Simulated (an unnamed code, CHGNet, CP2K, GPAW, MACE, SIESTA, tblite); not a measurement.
## GPAW runs on random start for liquid PbCl2 at 800 K (105 atoms)

Wanted: GPAW inputs and outputs for random start for liquid PbCl2 at 800 K (105 atoms), checked against a plane-wave reference.

Main program and level: GPAW 26.7.0; the method is named at each step.

## 1. The structure

The cell holds 105 atoms: 35 Pb and 70 Cl. Cell: a = 14.874 Å, b = 14.874 Å, c = 14.874 Å, α = 90.0°, β = 90.0°, γ = 90.0°. 105 atoms (35 Pb, 70 Cl) packed at random in a cube at 4.91 g/cm³ and pushed apart as soft spheres, cations and anions kept from their own kind; a start for melting by ab initio MD, not an equilibrated structure. The density is the measured one of the melt at 800 K (4.912 g/cm³). Then every atom was moved at random, 0.03 Å r.m.s. a Cartesian component.

The yardstick, on the same geometry:

```
method                 : Kohn-Sham DFT, PBE, PAW, plane waves (unnamed code); cutoff 420 eV, Γ point, fermi-dirac smearing of 0.05 eV; PAW set soft_2
r.m.s. force component : 1.322 eV/Å
longest force          : 5.191 eV/Å
pressure               : 7.239 GPa
SCF cycles             : 23
time                   : 2.5 min on 4 threads of Arm Neoverse V1, shared host
CPU time               : 9.7 min
```

## 2. PBE, LCAO dzp, h 0.2 Å

Method: Kohn-Sham DFT, PBE, PAW, atomic orbitals (dzp).

File run.py:

```python
import numpy as np
from ase.io import read
from gpaw import GPAW, FermiDirac

atoms = read("structure.xyz")
atoms.calc = GPAW(
    mode="lcao",
    basis="dzp",
    h=0.2,
    xc="PBE",
    kpts={"size": (1, 1, 1), "gamma": True},
    occupations=FermiDirac(0.05),
    maxiter=200,
    symmetry={"point_group": False},
    txt="gpaw.txt",
)
energy = atoms.get_potential_energy(force_consistent=True)
forces = atoms.get_forces()
print(f"energy {energy:.6f} eV")
print("forces (eV/A)")
for i, (a, f) in enumerate(zip(atoms, forces)):
    print(f"{i:4d} {a.symbol:2s} {f[0]:10.5f} {f[1]:10.5f} {f[2]:10.5f}")
print(f"Fermi level {atoms.calc.get_fermi_level():.4f} eV")
for k in range(len(atoms.calc.get_ibz_k_points())):
    for s in range(atoms.calc.get_number_of_spins()):
        e = atoms.calc.get_eigenvalues(kpt=k, spin=s)
        n = np.searchsorted(e, atoms.calc.get_fermi_level())
        print(f"k {k} spin {s} levels about the Fermi level:", np.round(e[max(n - 6, 0):n], 4).tolist(), "|", np.round(e[n:n + 6], 4).tolist())
```

File structure.xyz:

```xyz
105
Lattice="14.87370 0.00000 0.00000 0.00000 14.87370 0.00000 0.00000 0.00000 14.87370" Properties=species:S:1:pos:R:3 pbc="T T T"
Pb 4.76464 12.33253 4.75155
Pb 3.44505 14.87073 1.86442
Pb 11.79306 5.31869 4.37257
Pb 4.75096 8.20627 7.18325
Pb 0.44101 2.34127 9.27836
Pb 6.61300 1.08638 8.51475
Pb 0.27620 9.88729 12.37001
Pb 6.19237 11.55211 12.04636
Pb 3.11857 14.26328 9.51158
Pb 4.39220 5.56440 12.57690
Pb 5.31140 6.61448 3.09194
Pb 12.15077 5.05066 7.84722
Pb 1.21131 14.83042 4.53692
Pb 7.00983 14.85451 4.13132
Pb 13.15757 8.47652 4.81655
Pb 13.52956 1.50804 6.47467
Pb 7.65252 6.63055 6.16753
Pb 5.93386 1.40571 14.67350
Pb 2.92432 2.02193 6.73511
Pb 8.82040 7.88559 13.80785
Pb 9.76577 10.88606 12.37864
Pb 12.07179 10.94050 9.81932
Pb 14.74266 13.21409 9.62358
Pb 1.83184 6.39495 14.75947
Pb 9.22259 2.89293 5.42979
Pb 8.63567 4.10841 9.38709
Pb 11.54363 0.51047 11.63079
Pb 10.87163 14.79413 4.33256
Pb 13.83180 11.23589 6.79624
Pb 0.34358 11.80704 1.30100
Pb 0.49604 2.10299 1.22024
Pb 10.18402 7.26669 9.61049
Pb 7.24989 9.51679 2.35897
Pb 12.42251 6.61508 14.56790
Pb 7.68717 10.40787 8.91530
Cl 11.09965 14.46943 13.87910
Cl 4.19483 11.37526 13.42441
Cl 5.73842 11.18859 1.60457
Cl 6.78865 10.09701 4.67242
Cl 7.57324 2.87866 3.66443
Cl 9.54401 11.59033 14.79517
Cl 6.58697 14.46914 12.54076
Cl 0.51448 7.62515 1.99084
Cl 1.36377 3.25868 11.31442
Cl 3.47792 14.36264 5.28522
Cl 8.29833 8.56918 10.32904
Cl 8.26189 12.00813 10.78685
Cl 4.07986 2.25932 3.33305
Cl 12.14586 6.65137 2.35823
Cl 2.03175 8.88302 4.76018
Cl 0.97601 12.38012 13.91598
Cl 8.27811 6.36446 3.75591
Cl 8.14766 13.29277 2.65496
Cl 7.64419 2.24102 10.47287
Cl 1.49332 0.53307 8.04548
Cl 11.25047 2.54087 10.34734
[... 45 atom lines left out ...]
Cl 12.30471 8.41242 9.98799
Cl 4.11169 10.86821 6.65092
Cl 12.40868 11.77729 12.10407
Cl 4.98671 8.17221 9.68248
```

On the command line:

```sh
$ OMP_NUM_THREADS=1 python run.py > output.txt
```

The log of the run:

```text
energy -266.993774 eV
forces (eV/A)
   0 Pb    2.56572   -2.96168   -1.27830
   1 Pb    5.42438    1.71014    0.08428
   2 Pb    0.63404    0.73542    1.75235
   3 Pb    0.47493   -0.11689   -0.79270
   4 Pb   -3.27320    2.87133    2.23273
   5 Pb   -0.04116   -2.98842    0.98304
   6 Pb    0.85941   -0.11472   -0.31346
   7 Pb   -3.74837    0.56706    1.61071
   8 Pb    1.00130   -0.56536    2.77373
   9 Pb    0.48768   -1.76209   -1.42556
  10 Pb   -1.26556    0.68348   -1.19836
  11 Pb    0.56548   -0.19562    0.45595
  12 Pb   -0.62324    3.84795    0.14314
  13 Pb   -3.35461    0.57477   -1.70387
  14 Pb    0.35088   -1.66966    0.37077
  15 Pb    2.62478    0.97342    0.15939
  16 Pb   -2.73430    2.85750   -0.99706
  17 Pb   -1.55933   -0.25668    0.55835
  18 Pb    2.07010    4.05815   -1.87451
  19 Pb   -1.26923   -2.59976    0.90369
  20 Pb    1.88673   -1.55702    2.32487
  21 Pb    0.12137    1.10328   -2.51084
  22 Pb    0.89312   -2.56566    2.37564
  23 Pb   -0.08334    1.38362    0.38362
[...]
97 Cl   -0.07835   -0.76361    0.32637
  98 Cl    0.19782    0.61278   -2.35048
  99 Cl    0.18924    0.50138    0.12542
 100 Cl   -1.97884    1.39007   -1.33741
 101 Cl    2.26704   -0.47371    0.38019
 102 Cl   -0.84271    0.17092    0.96112
 103 Cl    0.99728    1.16787    2.24856
 104 Cl    0.46719    0.58822    0.69843
Fermi level 2.8100 eV
k 0 spin 0 levels about the Fermi level: [2.6676, 2.7213, 2.7313, 2.7562, 2.7699, 2.8036] | [2.8431, 2.8934, 3.0629, 3.2404, 3.3479, 3.4546]
```

gpaw.txt:

```text
Input parameters:
  mode=LCAO(),
  basis={'default': 'dzp'},
  h=0.2,
  kpts=MonkhorstPack(size=(1, 1, 1), gamma=True),
  maxiter=200,
  occupations=Occupations(name='fermi-dirac', width=0.05, fixmagmom=False),
  symmetry=Symmetry(point_group=False),
  xc=XC(name='PBE')
Unit cell  # Å
| periodic |         x |         y |         z |   lengths |    angles |
|----------|-----------|-----------|-----------|-----------|-----------|
|      yes | 14.873700 |  0.000000 |  0.000000 | 14.873700 | 90.000000 |
|      yes |  0.000000 | 14.873700 |  0.000000 | 14.873700 | 90.000000 |
|      yes |  0.000000 |  0.000000 | 14.873700 | 14.873700 | 90.000000 |
Number of symmetries: 1
Symmetry operations  # r_c * U_cc + t_c -> r_c
|   | kind |            matrix            |
|---|------|------------------------------|
| 0 |  E   |  1, 0, 0,  0, 1, 0,  0, 0, 1 |
BZ-sampling:
  Number of BZ points: 1
  Number of IBZ points: 1
  Monkhorst-Pack size: [1, 1, 1]
  Monkhorst-Pack shift: [0, 0, 0]
[... lines left out ...]
  Fermi-Dirac:
[... lines left out ...]
xc functional:
  name: PBE with 2 nearest neighbor stencil
interpolation: tri-quintic # 5. degree polynomial
convergence criteria:
- Maximum [total energy] change in last 3 cyles: 0.0005 eV / valence electron
- Maximum integral of absolute [dens]ity change: 0.0001 electrons / valence electron
- Maximum integral of absolute [eigenst]ate change: 4e-08 eV^2 / valence electron
maximum number of iterations: 200
SCF iterations
|iter     |      energy | eigst |  dens |
|---------|-------------|-------|-------|
|iter:   1| -301.638094 |      c|       |
|iter:   2| -292.015315 |      c| -1.26 |
|iter:   3| -302.357163 |      c| -1.31 |
|iter:   4| -285.914589 |      c| -1.26 |
[...]
|iter:  16| -267.281544c|      c| -2.25 |
[...]
|iter:  18| -267.412765c|      c| -2.40 |
|iter:  19| -266.953666c|      c| -2.29 |
[...]
|iter:  22| -267.026508 |      c| -2.31 |
|iter:  23| -266.992632 |      c| -2.46 |
[...]
|iter:  38| -266.765703c|      c| -3.93 |
|iter:  39| -266.765757c|      c| -3.94 |
|iter:  40| -266.765583c|      c| -4.33c|
Converged in 40 steps
Energy contributions relative to reference atoms: (reference = -20733452.675447)
Energy contributions:
  Kinetic:        1300.215600
  Coulomb:       -1173.294550
  Zero:              8.267508
  External:          0.000000
  Xc:             -401.725949
  Entropy:          -0.456384
  Spinorbit:         0.000000
  ----------------------------
  Free energy:    -266.993774
  Extrapolated:   -266.765583
dipole moment: (-43.550767, 394.174494, 195.192450)  # |e|*Ang
Fermi level: 2.810
Eigenvalues  # (at kpt = [0.000, 0.000, 0.000])
| band index |      eig [eV] | occ [0-2] |
|------------|---------------|-----------|
|          0 |       -16.934 |     2.000 |
|        ... |               |           |
|        483 |         2.631 |     1.946 |
|        484 |         2.658 |     1.909 |
[...]
|        498 |         3.524 |     0.000 |
|        ... |               |           |
|        591 |         8.976 |     0.000 |
Gap: 0.040 eV
Transition (v -> c):
  (s=0, k=0, n=490, [0.00, 0.00, 0.00]) -> (s=0, k=0, n=491, [0.00, 0.00, 0.00])
No difference between direct/indirect transitions
```

Banners, paths, timers and routine set-up lines are dropped from the logs unmarked, and long logs keep their key lines alone; longer cuts are marked.

Against the reference:

```yaml
r_m_s_force_component: 1.475 eV/Å
r_m_s_difference_of_force_components: 186.1 meV/Å
longest_difference_of_force_vectors: 557.4 meV/Å
force_difference_over_r_m_s_force: 14.09 %
slope_of_forces_against_the_reference_s: 1.113
correlation_of_force_components: 0.9971
```

Length of the force difference by element (eV/Å):

```csv
element,atoms,mean,most
Cl,70,0.27,0.56
Pb,35,0.34,0.55
```

The surroundings of Pb2, which bears the longest force, nearest first, numbered as they follow in the input and with coordinates relative to it.

```csv
atom,x,y,z,distance (Å),bonds,Fx,Fy,Fz (eV/Å)
Pb2,0.00,0.00,0.00,0.00,3,5.42,1.71,0.08
Cl61,-2.04,-1.10,0.44,2.36,3,-2.99,-0.81,-0.26
Cl85,-0.06,-0.02,-2.46,2.46,2,-1.05,-0.10,-1.25
Cl48,0.63,2.26,1.47,2.77,1,-0.53,-0.22,-0.02
Cl45,0.03,-0.51,3.42,3.46,3,1.41,0.97,2.07
Pb13,-2.23,-0.04,2.67,3.48,3,-0.62,3.85,0.14
Pb18,2.49,1.41,-2.06,3.53,4,-1.56,-0.26,0.56
Pb31,-2.95,2.11,-0.64,3.68,2,-1.21,-0.25,-0.03
Pb1,1.32,-2.54,2.89,4.06,3,2.57,-2.96,-1.28
```

Atoms are counted from 1 here, from 0 in the log.

Forces lie 14 % from the reference's.

## 3. LDA, LCAO dzp, h 0.2 Å

Method: Kohn-Sham DFT, LDA, PAW, atomic orbitals (dzp).

run.py: that of step 2 with these lines changed.

```diff
@@ -9,3 +9,3 @@
     h=0.2,
-    xc="PBE",
+    xc="LDA",
     kpts={"size": (1, 1, 1), "gamma": True},
```

structure.xyz is that of step 2.

The log of the run:

```text
energy -317.937333 eV
forces (eV/A)
   0 Pb    2.46544   -2.81047   -0.97596
   1 Pb    5.00107    1.69546    0.03994
   2 Pb    0.50364    0.62616    1.41347
   3 Pb    0.29225   -0.13681   -0.55661
   4 Pb   -2.95270    2.70325    2.07218
   5 Pb    0.03707   -2.70893    0.85776
[...]
102 Cl   -0.68250    0.14464    0.70983
 103 Cl    0.81767    0.99262    2.01358
 104 Cl    0.46071    0.53232    0.41211
Fermi level 2.4720 eV
k 0 spin 0 levels about the Fermi level: [2.331, 2.3819, 2.3937, 2.4206, 2.4337, 2.4655] | [2.5051, 2.5499, 2.7157, 2.8771, 2.9761, 3.0792]
```

gpaw.txt:

```text
Input parameters:
  mode=LCAO(),
  basis={'default': 'dzp'},
  h=0.2,
  kpts=MonkhorstPack(size=(1, 1, 1), gamma=True),
  maxiter=200,
  occupations=Occupations(name='fermi-dirac', width=0.05, fixmagmom=False),
[... lines left out ...]
  Fermi-Dirac:
[... lines left out ...]
convergence criteria:
- Maximum [total energy] change in last 3 cyles: 0.0005 eV / valence electron
[... lines left out ...]
Converged in 25 steps
[... lines left out ...]
  Free energy:    -317.937333
[... lines left out ...]
Fermi level: 2.472
[... lines left out ...]
|        ... |               |           |
|        591 |         8.503 |     0.000 |
Gap: 0.040 eV
Transition (v -> c):
  (s=0, k=0, n=490, [0.00, 0.00, 0.00]) -> (s=0, k=0, n=491, [0.00, 0.00, 0.00])
No difference between direct/indirect transitions
```

Numbers from this run, and their distance from the reference:

* r.m.s. force component: 1.335 eV/Å
* r.m.s. difference of force components: 79.61 meV/Å
* longest difference of force vectors: 263.2 meV/Å
* force difference over r.m.s. force: 6.024 %
* slope of forces against the reference's: 1.009
* correlation of force components: 0.9983

Against the first run (14 %), the force difference from the reference is 6.0 % (25 SCF steps against 40); another functional landing nearer a PBE reference means that errors partly cancel.

## 4. PBE, LCAO sz(dzp), h 0.2 Å

Method: Kohn-Sham DFT, PBE, PAW, atomic orbitals (sz(dzp)).

run.py: that of step 3 with these lines changed.

```diff
@@ -7,5 +7,5 @@
     mode="lcao",
-    basis="dzp",
+    basis="sz(dzp)",
     h=0.2,
-    xc="LDA",
+    xc="PBE",
     kpts={"size": (1, 1, 1), "gamma": True},
```

structure.xyz is that of step 3.

The log of the run:

```text
energy -198.172509 eV
forces (eV/A)
   0 Pb    3.14496   -3.02650   -1.84270
   1 Pb    6.28060    1.94970    0.53044
   2 Pb    1.10265    1.27629    3.14142
   3 Pb    1.40083    0.63952   -1.54285
   4 Pb   -4.11372    2.94252    2.25987
   5 Pb   -0.04793   -3.91891    0.99326
   6 Pb    0.53707   -0.28001   -0.03358
   7 Pb   -4.14364    0.80941    1.62848
   8 Pb    0.97740   -0.58577    3.11233
   9 Pb    0.74305   -2.72065   -1.81682
  10 Pb   -1.57088    1.02652   -1.68611
  11 Pb    0.79787   -0.19703    0.55427
  12 Pb   -0.59751    4.30738    0.24392
  13 Pb   -4.81960    0.90219   -1.91180
  14 Pb    0.36643   -2.41950    0.74510
  15 Pb    2.84602    1.30321    0.21155
  16 Pb   -3.21633    3.61809   -0.58120
  17 Pb   -2.45400   -0.30671    0.57318
  18 Pb    2.74218    4.93729   -2.53691
  19 Pb   -1.66894   -3.12498    0.86652
  20 Pb    2.67601   -1.96538    2.41257
  21 Pb    0.29624    1.31599   -3.31106
  22 Pb    1.11067   -3.25797    2.79952
  23 Pb   -0.30143    1.83957    0.03729
[...]
97 Cl    0.08245   -1.76754    0.17097
  98 Cl    0.12918    0.71086   -2.96107
  99 Cl    0.38712    0.23659   -0.05157
 100 Cl   -2.60201    1.80719   -1.61614
 101 Cl    2.98164   -0.61674    0.45746
 102 Cl   -1.09188   -0.30209    1.51427
 103 Cl    1.22005    1.58775    3.14940
 104 Cl    0.52581    0.59169    1.37212
Fermi level 3.2795 eV
k 0 spin 0 levels about the Fermi level: [3.1233, 3.1599, 3.1876, 3.1948, 3.2375, 3.2433] | [3.2816, 3.3075, 3.3311, 3.4971, 3.6579, 3.7975]
```

gpaw.txt:

```text
Input parameters:
  mode=LCAO(),
  basis={'default': 'sz(dzp)'},
  h=0.2,
  kpts=MonkhorstPack(size=(1, 1, 1), gamma=True),
  maxiter=200,
  occupations=Occupations(name='fermi-dirac', width=0.05, fixmagmom=False),
  symmetry=Symmetry(point_group=False),
  xc=XC(name='PBE')
Unit cell  # Å
| periodic |         x |         y |         z |   lengths |    angles |
[... lines left out ...]
  Fermi-Dirac:
[... lines left out ...]
convergence criteria:
- Maximum [total energy] change in last 3 cyles: 0.0005 eV / valence electron
[... lines left out ...]
Converged in 29 steps
[... lines left out ...]
  Free energy:    -198.172509
  Extrapolated:   -197.924200
dipole moment: (-43.731301, 391.327959, 194.480122)  # |e|*Ang
Fermi level: 3.279
Eigenvalues  # (at kpt = [0.000, 0.000, 0.000])
| band index |      eig [eV] | occ [0-2] |
|------------|---------------|-----------|
|          0 |       -16.818 |     2.000 |
|        ... |               |           |
|        482 |         3.072 |     1.969 |
|        483 |         3.110 |     1.934 |
[...]
|        497 |         3.853 |     0.000 |
|        ... |               |           |
|        591 |         9.807 |     0.000 |
Gap: 0.038 eV
Transition (v -> c):
  (s=0, k=0, n=489, [0.00, 0.00, 0.00]) -> (s=0, k=0, n=490, [0.00, 0.00, 0.00])
No difference between direct/indirect transitions
```

Numbers from this run, and their distance from the reference:

```
r.m.s. force component                  : 1.862 eV/Å
r.m.s. difference of force components   : 656.4 meV/Å
longest difference of force vectors     : 2106 meV/Å
force difference over r.m.s. force      : 49.67 %
slope of forces against the reference's : 1.37
correlation of force components         : 0.9719
```

This is a coarse setting, run to see what it loses.

Against the first run (14 %), the force difference from the reference is 50 %, with 595 basis functions against 1715: the smaller basis costs accuracy.

[end of part 1 of 2]

[Also dropped from logs without a mark: logging warnings of Python, and SIESTA's first energy breakdown and zero terms.]

[Logs are printed without paths, hosts, clocks, repeated set-up lines and the standing remarks that a program may print on its own settings, such as how far it seeks lower states.]

[Hosts, paths, dates, database ids (printed as entryN), source tags and the programs' standing remarks are cut or masked in the printed files.]
